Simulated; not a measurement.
# Hybrid functionals on random alloy of the monolayer 2H WS2-WSe2 line, x = 0.12 (75 atoms)

Aim: see how levels and forces of random alloy of the monolayer 2H WS2-WSe2 line, x = 0.12 (75 atoms) change from semilocal to hybrid functionals, and at what cost.

Main program and level: unnamed code; Kohn-Sham DFT, PBE, PAW (set soft_2), plane waves.

Report form: the programs' logs are mostly left out.

### 1. The starting structure

The cell holds 75 atoms: 25 W, 44 S and 6 Se. Cell: a = 15.988 Å, b = 15.987 Å, c = 18.500 Å, α = 90.0°, β = 90.0°, γ = 120.0°. It derives from WS2 (monolayer 2H WS2-WSe2) and WSe2, repeated 5×5×1. Monolayer 2H WS2-WSe2: 75 atoms, 6 of 50 S sites given to Se at random, cell and internal coordinates interpolated linearly between the end members (Vegard's rule); not relaxed, displaced by a Gaussian of 0.02 Å. Lattice constants are starting values near those of PBE. Vacuum lies along c.

Limits known from the start: The host structure and its lattice constant were typed by rule, without a check against the phase diagram. Sampling is at Γ alone, for a cell whose shortest periodic width is 14 Å. The levels lack spin–orbit coupling, which is large for the heavy elements here.

### 2. Plane-wave single point

The first run fixes the reference, at a cutoff of 420 eV.

File input.yaml:

```yaml
crystal:
  lattice:
    - [15.9875, 0.0, 0.0]
    - [-7.99375, 13.84558, 0.0]
    - [0.0, 0.0, 18.5]
  atoms:
    - { symbol: W, position: [0.00159, 0.99912, 0.49943] }
    - { symbol: S, position: [0.13262, 0.06792, 0.58312] }
    - { symbol: S, position: [0.13497, 0.06557, 0.41474] }
    - { symbol: W, position: [0.00074, 0.20211, 0.49777] }
    - { symbol: S, position: [0.13265, 0.26611, 0.58683] }
    - { symbol: Se, position: [0.13183, 0.26642, 0.41344] }
    - { symbol: W, position: [0.00047, 0.40084, 0.49881] }
    - { symbol: S, position: [0.13542, 0.46797, 0.58615] }
[... 63 atom lines left out ...]
    - { symbol: S, position: [0.93171, 0.66488, 0.41534] }
    - { symbol: W, position: [0.80047, 0.79937, 0.50152] }
    - { symbol: S, position: [0.93466, 0.869, 0.58615] }
    - { symbol: S, position: [0.93536, 0.86682, 0.41307] }
kpoints:
  mp_grid: { grid: [1, 1, 1] }
hamiltonian:
  xc: pbe
scf:
  occupations: { method: fermi_dirac, width: 0.05 }
output:
  forces: true
  populations: true
  dos:
    method: { smearing: { sigma: 0.08 } }
    de: 0.1
    projected: { site_lists: { S: [S], Se: [Se], W: [W] } }
  eigenvalues: true
  write_density: true
  write_potential: true
  volumetric_format: npy
```

On the command line:

```sh
$ dft run input.yaml --threads 8 --pin off --max-ram 15872MiB --backend cpu --events-out ev --progress --plain --runs-dir out
```

The job ended after 35 s (8 threads of Arm Neoverse V2, shared host; peak memory 5 GiB; 4.4 min of CPU time).

The run gave:

```
free energy                                      : -332183.3779 eV
free energy per atom                             : -4429.1117 eV/atom
SCF cycles                                       : 12
r.m.s. force component                           : 0.7607 eV/Å
longest force                                    : 3.655 eV/Å
Fermi energy                                     : 0.896 eV
gap (highest filled to lowest empty level) : 2.094 eV
potential in mid-vacuum, over the Fermi level    : 4.7 eV
potential 4.5 Å over the upper face              : 4.724 eV
potential 4.5 Å under the lower face             : 4.676 eV
spilling of the projection                       : 0.008242
```

The r.m.s. force component of 0.76 eV/Å sets the scale for the differences below.

### 3. Functional HSE06

HSE06 mixes in a quarter of exact exchange at short range, which counters self-interaction, at a higher cost.

This step: Kohn-Sham DFT, HSE06, PAW (set soft_2), plane waves.

input.yaml, as its differences from that of step 2:

```diff
@@ -10,3 +10,3 @@
 hamiltonian:
-  xc: pbe
+  xc: hse06
 scf:
@@ -21,4 +21 @@
   eigenvalues: true
-  write_density: true
-  write_potential: true
-  volumetric_format: npy
```

The job ended after 9 min (8 threads; peak memory 12 GiB; 69 min of CPU time).

Forces differ from the reference by 238 meV/Å r.m.s., 31 % of their size; the gap by +0.60 eV. It took 9 min and 28 cycles; the reference's time can't be set against it, since the two runs asked for unlike analyses.

Numbers from this run:

- free energy: -332239.5837 eV
- free energy per atom: -4429.8611 eV/atom
- SCF cycles: 28
- r.m.s. force component: 0.8012 eV/Å
- longest force: 3.683 eV/Å
- Fermi energy: 0.7806 eV
- gap (highest filled to lowest empty level): 2.694 eV
- spilling of the projection: 0.008912

Length of the force by element:

```tsv
element	coordination	atoms	mean length of the force (eV/Å)	spread	least	most
S	all	44	0.921	0.315	0.289	1.51
Se	all	6	2.43	0.227	2.08	2.75
W	all	25	1.42	0.822	0.375	3.68
```

Löwdin charges by element (they lack the spilled electrons, 0.084 e an atom on average):

```tsv
element	coordination	atoms	mean charge (e)	spread	least	most
S	all	44	-0.151	0.0128	-0.177	-0.121
Se	all	6	-0.0086	0.0108	-0.0224	0.0098
W	all	25	0.521	0.0365	0.433	0.556
```

Charge against the make-up of the first shell:

```tsv
Se neighbours of W	atoms	mean charge (e)
0	14	0.547
1	7	0.511
2	1	0.48
3	3	0.438
```

Density of states as counts of states in windows of 1 eV (from the Fermi level), total and the larger projections:

```tsv
from (eV)	to (eV)	total	S p	W d	Se p	S s
-18	-17	5.5	0.2	0.1	0.1	2.3
-17	-16	10.6	0.4	0.2	0.1	5.8
-16	-15	69.7	1.8	7.6	0.3	49.7
-15	-14	14.1	0.1	2.6	0.0	10.9
-14	-9	0.0	0.0	0.0	0.0	0.0
-9	-8	14.2	6.9	3.5	1.5	0.7
-8	-7	47.8	25.2	14.2	3.4	1.2
-7	-6	57.5	32.8	13.9	4.0	3.5
-6	-5	48.7	27.9	14.6	3.1	1.3
-5	-4	42.9	24.5	13.4	2.9	0.4
-4	-3	68.8	45.6	15.7	4.8	1.4
-3	-2	44.9	19.2	19.4	3.9	0.3
-2	-1	25.1	5.6	17.2	0.9	0.4
-1	1	0.0	0.0	0.0	0.0	0.0
1	2	44.7	13.3	26.8	1.3	0.3
2	3	72.2	17.6	45.6	2.6	1.6
```

The curve was stored every 0.100 eV, coarse against its broadening of 0.08 eV, so these counts are rough.

The stored curve holds about 450 of the 710 electrons; the rest, give or take the few that broadening carries across the Fermi level, lie in deeper levels below its range.

The levels nearest the highest filled one (over half full), pooled over k-points and spins:

```tsv
level less the highest filled one (eV)	occupation
-0.306	2
-0.270	2
-0.242	2
-0.234	2
-0.192	2
0	2
2.69	0
2.72	0
2.74	0
2.75	0
2.79	0
2.81	0
```

### 4. Functional r2SCAN (500 eV)

The meta-GGA r2SCAN uses the kinetic energy density as well as the density and its gradient. Besides, the cutoff goes from 420 to 500 eV.

This step: Kohn-Sham DFT, r2SCAN, PAW (set soft_2), plane waves.

input.yaml, as its differences from that of step 3:

```diff
@@ -10,3 +10,3 @@
 hamiltonian:
-  xc: hse06
+  xc: r2scan
 scf:
```

The job ended after 94 s (8 threads; peak memory 11 GiB; 12 min of CPU time).

Forces differ from the reference by 142 meV/Å r.m.s., 19 % of their size; the gap by +0.14 eV. It took 94 s and 13 cycles; the reference's time can't be set against it, since the two runs asked for unlike analyses.

### 5. Functional LDA

LDA has no gradient correction and tends to overbind.

This step: Kohn-Sham DFT, LDA, PAW (set soft_2), plane waves.

input.yaml, as its differences from that of step 4:

```diff
@@ -10,3 +10,3 @@
 hamiltonian:
-  xc: r2scan
+  xc: lda
 scf:
```

It took 38 s on 8 threads; peak memory 4.5 GiB.

Forces differ from the reference by 316 meV/Å r.m.s., 42 % of their size; the gap by -0.024 eV.

### 6. Functional PBEsol

PBEsol restores the gradient expansion of exchange for slowly varying densities and usually gives shorter bonds in solids than PBE.

This step: Kohn-Sham DFT, PBEsol, PAW (set soft_2), plane waves.

input.yaml, as its differences from that of step 5:

```diff
@@ -10,3 +10,3 @@
 hamiltonian:
-  xc: lda
+  xc: pbesol
 scf:
```

Run time: 37 s. Hardware: 8 threads; peak memory 5 GiB; 4.5 min of CPU time.

Forces differ from the reference by 184 meV/Å r.m.s., 24 % of their size; the gap by -0.0092 eV.

### 7. Other settings

Changed here: hamiltonian.pseudopotentials.kind = "paw", hamiltonian.pseudopotentials.source = "jth" and scf.convergence.dr2_threshold = 1e-06.

This step: Kohn-Sham DFT, PBE, PAW (jth set), plane waves.

input.yaml, the sections that differ from step 6:

```yaml
hamiltonian:
  xc: pbe
  pseudopotentials: { kind: paw, source: jth }
scf:
  occupations: { method: fermi_dirac, width: 0.05 }
  convergence: { dr2_threshold: 1.0e-06 }
output:
  forces: true
  populations: true
  dos:
    method: { smearing: { sigma: 0.15 } }
    de: 0.1
    projected: { site_lists: { S: [S], Se: [Se], W: [W] } }
  eigenvalues: true
# crystal, kpoints: as in step 6
```

Elapsed: 3.8 s, on 8 threads; peak memory 2.3 GiB.

The run ended with an error.

The program's message: “Error: memory limit exceeded: the `scf loop` phase needs 19.10 GiB against the run's memory maximum of 15.50 GiB; largest carriers: eigensolver slots 5.21 GiB, ion tables 3.77 GiB, density mixer 2.88 …”

The refusal is over memory: the job needs 19.10 GiB where 15.50 GiB were allowed.

Runs without a result: hamiltonian.pseudopotentials.kind = "paw", hamiltonian.pseudopotentials.source = "jth" and scf.convergence.dr2_threshold = 1e-06 (refused).

### 8. What each setting buys

Each row is set against the plane-wave reference (Kohn-Sham DFT, PBE, PAW (set soft_2), plane waves; r.m.s. force component 0.761 eV/Å). Times are for 8 threads of Arm Neoverse V2, shared host. The reference's time includes grids, which some other runs skip.

```tsv
run	Δ force, r.m.s. (meV/Å)	share of r.m.s. force (%)	Δ gap (eV)	cycles	time	host memory (GiB)
reference	-	-	-	12	35 s	5.0
functional HSE06	238	31.3	0.600	28	9 min	12
functional r2SCAN (500 eV)	142	18.7	0.138	13	94 s	11
functional LDA	316	41.5	-0.0241	13	38 s	4.5
functional PBEsol	184	24.2	-0.0092	12	37 s	5.0
```

### 9. The reference in detail

With the settings judged, the reference run is read for its physics.

Length of the force by element:

```tsv
element	coordination	atoms	mean length of the force (eV/Å)	spread	least	most
S	all	44	0.536	0.243	0.0565	0.989
Se	all	6	2.90	0.219	2.57	3.22
W	all	25	1.38	0.819	0.361	3.66
```

Löwdin charges by element (they lack the spilled electrons, 0.078 e an atom on average):

```tsv
element	coordination	atoms	mean charge (e)	spread	least	most
S	all	44	-0.132	0.0125	-0.157	-0.102
Se	all	6	0.0039	0.0106	-0.0097	0.0218
W	all	25	0.465	0.0337	0.384	0.496
```

Charge against the make-up of the first shell:

```tsv
Se neighbours of W	atoms	mean charge (e)
0	14	0.489
1	7	0.456
2	1	0.427
3	3	0.388
```

Density of states as counts of states in windows of 1 eV (from the Fermi level), total and the larger projections:

```tsv
from (eV)	to (eV)	total	S p	W d	Se p	S s
-14	-13	71.6	1.6	9.3	0.2	54.4
-13	-8	0.0	0.0	0.0	0.0	0.0
-8	-7	12.4	5.8	3.1	1.5	0.7
-7	-6	49.6	26.1	14.8	3.5	1.3
-6	-5	65.0	35.6	17.4	4.4	3.9
-5	-4	64.6	38.1	18.7	4.5	1.3
-4	-3	59.0	33.2	20.1	3.3	1.0
-3	-2	59.0	38.5	11.8	5.7	0.8
-2	-1	39.6	9.1	27.1	1.5	0.6
-1	0	0.7	0.2	0.5	0.0	0.0
0	1	0.3	0.1	0.2	0.0	0.0
1	2	87.5	24.1	54.9	2.3	1.0
```

The curve was stored every 0.10 eV, coarse against its broadening of 0.08 eV, so these counts are rough.

Between -26 and -14 eV lie 28 more states.

The stored curve holds about 450 of the 710 electrons; the rest, give or take the few that broadening carries across the Fermi level, lie in deeper levels below its range.

The levels nearest the highest filled one (over half full), pooled over k-points and spins:

```tsv
level less the highest filled one (eV)	occupation
-0.268	2
-0.237	2
-0.212	2
-0.207	2
-0.171	2
0	2
2.09	0
2.12	0
2.14	0
2.15	0
2.18	0
2.20	0
```

Planar average of the electrostatic potential energy along the normal, with the Fermi level as zero, after a running mean with a triangular window 4 Å wide at its base:

```tsv
height (Å)	potential energy (eV)
0.0	4.70
0.6	4.70
1.0	4.69
1.6	4.69
2.1	4.68
2.7	4.68
3.1	4.68
3.7	4.67
4.1	4.66
4.7	4.58
5.2	4.33
5.8	3.26
6.4	1.18
6.8	-0.98
7.4	-4.59
7.8	-7.27
8.4	-10.07
8.9	-11.49
9.5	-11.78
9.9	-10.65
10.5	-8.11
11.0	-5.54
11.5	-1.80
12.0	0.58
12.6	2.92
13.2	4.25
13.6	4.61
14.2	4.71
14.7	4.72
15.2	4.72
15.7	4.72
16.3	4.72
16.7	4.71
17.3	4.71
17.8	4.71
18.4	4.70
```

Electrostatic potential energy in the ca plane at fractional y = 0.263, with atoms of S and Se within 0.2 Å of it. With pseudopotentials it is smooth inside the atoms' cores, unlike the true potential.

Ten even steps from '0' (-28 eV) to '9' (6 eV), each cell a mean:
```
99999999999999997323677741148999999999999999
99999999999999994000388710007999999999999999
99999999999999997212677752258999999999999999
99999999999999999888631478899999999999999999
99999999999999999877632577889999999999999999
99999999999999996101577730038999999999999999
99999999999999994000388710017999999999999999
99999999999999998434666663369999999999999999
99999999999999999988621478999999999999999999
99999999999999999767654676789999999999999999
99999999999999995000578720038999999999999999
99999999999999994000588610028999999999999999
99999999999999998656765665589999999999999999
99999999999999999988631478899999999999999999
99999999999999998545665654468999999999999999
99999999999999984453378625536999999999999999
99999999999999985343477634437999999999999999
99999999999999998656654566679999999999999999
99999999999999999887621478899999999999999999
99999999999999997444666663369999999999999999
99999999999999983464378710007999999999999999
99999999999999985343577730038999999999999999
99999999999999998767633577889999999999999999
99999999999999999987521478899999999999999999
```
Columns run along c (18.5 Å; values clipped at the 3rd and 97th percentile), rows up along a (16.0 Å). Atoms in or near the plane, at fractional coordinates: S at (0.59, 0.13), Se at (0.41, 0.13), Se at (0.59, 0.33), Se at (0.41, 0.33), S at (0.58, 0.53), S at (0.41, 0.53), S at (0.59, 0.73), S at (0.42, 0.73), S at (0.59, 0.94), S at (0.41, 0.93).

Valence density in the ca plane at fractional y = 0.263, with atoms of S and Se within 0.2 Å of it. It is the smooth field of the valence electrons, not physical close to the nuclei.

Ten steps, logarithmic in the rise over the least value, from '0' (0 e/Å³) to '9' (26 e/Å³), each cell a mean:
```
00000000000000001233211233321000000000000000
00000000000000012323211232232000000000000000
00000000000000002333211223321000000000000000
00000000000000000111233211100000000000000000
00000000000000000111223211110000000000000000
00000000000000002333211233321000000000000000
00000000000000012323311232232000000000000000
00000000000000001232222223221000000000000000
00000000000000000011133211100000000000000000
00000000000000001122222222210000000000000000
00000000000000012333211233331000000000000000
00000000000000012323211232331000000000000000
00000000000000001222222222210000000000000000
00000000000000000011123211100000000000000000
00000000000000001222222223321000000000000000
00000000000000013797311248952000000000000000
00000000000000012686311247841000000000000000
00000000000000001222222222210000000000000000
00000000000000000111233211100000000000000000
00000000000000001343222223221000000000000000
00000000000000013797311232232000000000000000
00000000000000012575211233321000000000000000
00000000000000000122223211110000000000000000
00000000000000000111233211100000000000000000
```
Columns run along c (18.5 Å), rows up along a (16.0 Å). Atoms in or near the plane, at fractional coordinates: S at (0.59, 0.13), Se at (0.41, 0.13), Se at (0.59, 0.33), Se at (0.41, 0.33), S at (0.58, 0.53), S at (0.41, 0.53), S at (0.59, 0.73), S at (0.42, 0.73), S at (0.59, 0.94), S at (0.41, 0.93).

Mean Löwdin charges: S -0.13, Se +0.00, W +0.46 e (they miss 0.82 % of the electrons, so they add up to more than the cell's charge). The charge on W changes by -0.033 e for each Se neighbour that takes the place of another kind, on average. The largest share in the top eV of filled states is W d (70 % of the projected weight), and in the lowest eV of empty states W d (66 % of the projected weight). The potential stands 5.75 eV above the highest filled level over the upper face and 5.70 eV under the lower one, a reading of the ionisation potential at this level on the run's k-points, but a rough one: there is no dipole correction, and the values are taken inside the vacuum, not at the faces.

### 10. Distances and neighbours

Bonds and neighbours are counted at the geometry of the runs.

Normalised to the volume that the atoms fill. g(r), total and by pair (bins of 0.2 Å):

```tsv
r (Å)	total	S-S	S-W	S-Se	W-W	W-Se	Se-Se
2.30	0.44	0.00	0.97	0.00	0.00	1.09	0.00
2.50	3.72	0.00	8.37	0.00	0.00	8.25	0.00
2.70	0.00	0.00	0.00	0.00	0.00	0.00	0.00
2.90	0.00	0.00	0.00	0.00	0.00	0.00	0.00
3.10	2.31	3.90	0.00	1.74	6.45	0.00	12.75
3.30	1.72	2.61	0.00	3.37	4.39	0.00	2.46
3.50	0.00	0.00	0.00	0.00	0.00	0.00	0.00
3.70	0.00	0.00	0.00	0.00	0.00	0.00	0.00
3.90	0.39	0.00	0.82	0.00	0.00	1.17	0.00
4.10	1.14	0.00	2.61	0.00	0.00	2.27	0.00
4.30	0.00	0.00	0.00	0.00	0.00	0.00	0.00
4.50	1.22	2.73	0.00	2.76	0.00	0.00	2.48
4.70	0.00	0.00	0.00	0.00	0.00	0.00	0.00
4.90	0.00	0.00	0.00	0.00	0.00	0.00	0.00
5.10	1.85	0.00	4.17	0.00	0.00	4.08	0.00
5.30	0.02	0.00	0.03	0.00	0.00	0.11	0.00
5.50	1.18	1.76	0.00	1.82	3.57	0.00	1.68
5.70	0.02	0.05	0.00	0.00	0.05	0.00	0.00
5.90	0.00	0.00	0.00	0.00	0.00	0.00	0.00
6.10	0.00	0.00	0.00	0.00	0.00	0.00	0.00
6.30	0.95	1.67	0.00	2.12	1.56	0.00	0.63
6.50	0.56	1.03	0.00	0.72	1.15	0.00	1.25
6.70	0.05	0.00	0.11	0.00	0.00	0.07	0.00
6.90	1.01	0.00	2.26	0.00	0.00	2.30	0.00
7.10	0.48	1.06	0.00	1.17	0.00	0.00	0.51
7.30	0.01	0.02	0.00	0.00	0.00	0.00	0.00
7.50	0.41	0.00	0.93	0.00	0.00	0.92	0.00
7.70	0.02	0.00	0.04	0.00	0.00	0.05	0.00
```

Bonds by pair of elements; cutoffs follow the first minimum of g(r), held within bounds set by covalent radii, and pairs that aren't listed don't count as bonded:

```tsv
pair A-B	cutoff (Å)	bonds	mean length (Å)	spread (Å)	shortest (Å)	B about A	A about B
S-W	3.12	132	2.44	0.026	2.37	3	5.28
W-Se	3.3	18	2.43	0.026	2.39	0.72	3
```

How many atoms have how many bonded neighbours:

```tsv
element	mean	3	6
S	3	44	0
Se	3	6	0
W	6	0	25
```

For some of the pairs, g(r) has its first main peak near 3.19 Å (S-S), 2.44 Å (S-W), 3.21 Å (S-Se), 3.20 Å (W-W), 2.44 Å (W-Se) and 3.18 Å (Se-Se). By these cutoffs all S atoms have 3, all Se atoms have 3 and all W atoms have 6 bonded neighbours.

The surroundings of W22, which bears the longest force, nearest first, numbered as they follow in the input and with coordinates relative to it.

```tsv
atom	x	y	z	distance (Å)	bonds	Löwdin charge (e)	Fx	Fy	Fz (eV/Å)
W22	0.00	0.00	0.00	0.00	6	0.39	0.29	-0.49	3.61
Se9	-1.57	0.90	-1.58	2.41	3	0.00	-0.34	0.59	-2.87
Se24	1.58	0.88	-1.59	2.41	3	-0.01	0.26	0.90	-2.61
S8	-1.57	0.93	1.60	2.42	3	-0.13	-0.35	-0.04	-0.48
Se6	-0.02	-1.86	-1.60	2.45	3	-0.01	0.48	0.14	-2.73
S5	0.00	-1.86	1.61	2.46	3	-0.14	-0.15	0.16	-0.62
S23	1.63	0.94	1.63	2.49	3	-0.16	-0.24	-0.15	-0.95
W4	-1.60	-2.75	-0.04	3.18	6	0.46	-0.96	-1.11	2.22
W7	-3.19	0.00	-0.02	3.19	6	0.46	-1.03	-0.43	1.76
W40	1.57	2.78	0.01	3.20	6	0.47	0.67	0.32	0.96
W19	1.60	-2.77	0.02	3.20	6	0.38	-0.98	-1.42	0.42
W37	3.20	-0.01	-0.03	3.20	6	0.39	0.97	1.89	2.22
W25	-1.59	2.78	0.01	3.20	6	0.45	-0.23	0.58	0.57
```

The column of bonds counts only the pairs S-W within 3.12 Å, W-Se within 3.30 Å; other neighbours, such as metal atoms beside each other in a compound, aren't counted, and periodic images can show an atom twice.

### 11. What came out

| Quantity | Value |
| --- | --- |
| free energy per atom | -4429.1117 eV/atom |
| r.m.s. force component | 0.7607 eV/Å |
| gap (highest filled to lowest empty level) | 2.094 eV |
| potential in mid-vacuum, over the Fermi level | 4.7 eV |
| wall time of the 5 DFT runs | 12 min |

In words: In order of size, the gap is 2.07 eV (LDA), 2.08 eV (PBEsol), 2.09 eV (PBE), 2.23 eV (r2SCAN) and 2.69 eV (HSE06). Among the changes of functional, dispersion, potentials or spin set against this reference, functional LDA moves the forces most, by 316 meV/Å r.m.s. (42 %). The gap changes by +0.60 eV with HSE06.

Between filled and empty levels lie 2.09 eV at Γ alone; the mesh holds the band edges only if they fold onto it, so the gap at this level can be narrower or closed, and states at the surface or the caps may set it. The potential stands 5.75 eV above the highest filled level over the upper face and 5.70 eV under the lower one, a reading of the ionisation potential at this level on the run's k-points, but a rough one: there is no dipole correction, and the values are taken inside the vacuum, not at the faces. With the cutoffs above, all S atoms have 3, all Se atoms have 3 and all W atoms have 6 bonded neighbours.

Caveats: The geometry was built by rule, was displaced at random and isn't relaxed at this level: its force components are 0.76 eV/Å r.m.s.

[Logs are printed without paths, hosts, clocks, repeated set-up lines and the standing remarks that a program may print on its own settings, such as how far it seeks lower states.]

[Hosts, paths, dates, database ids (printed as entryN), source tags and the programs' standing remarks are cut or masked in the printed files.]
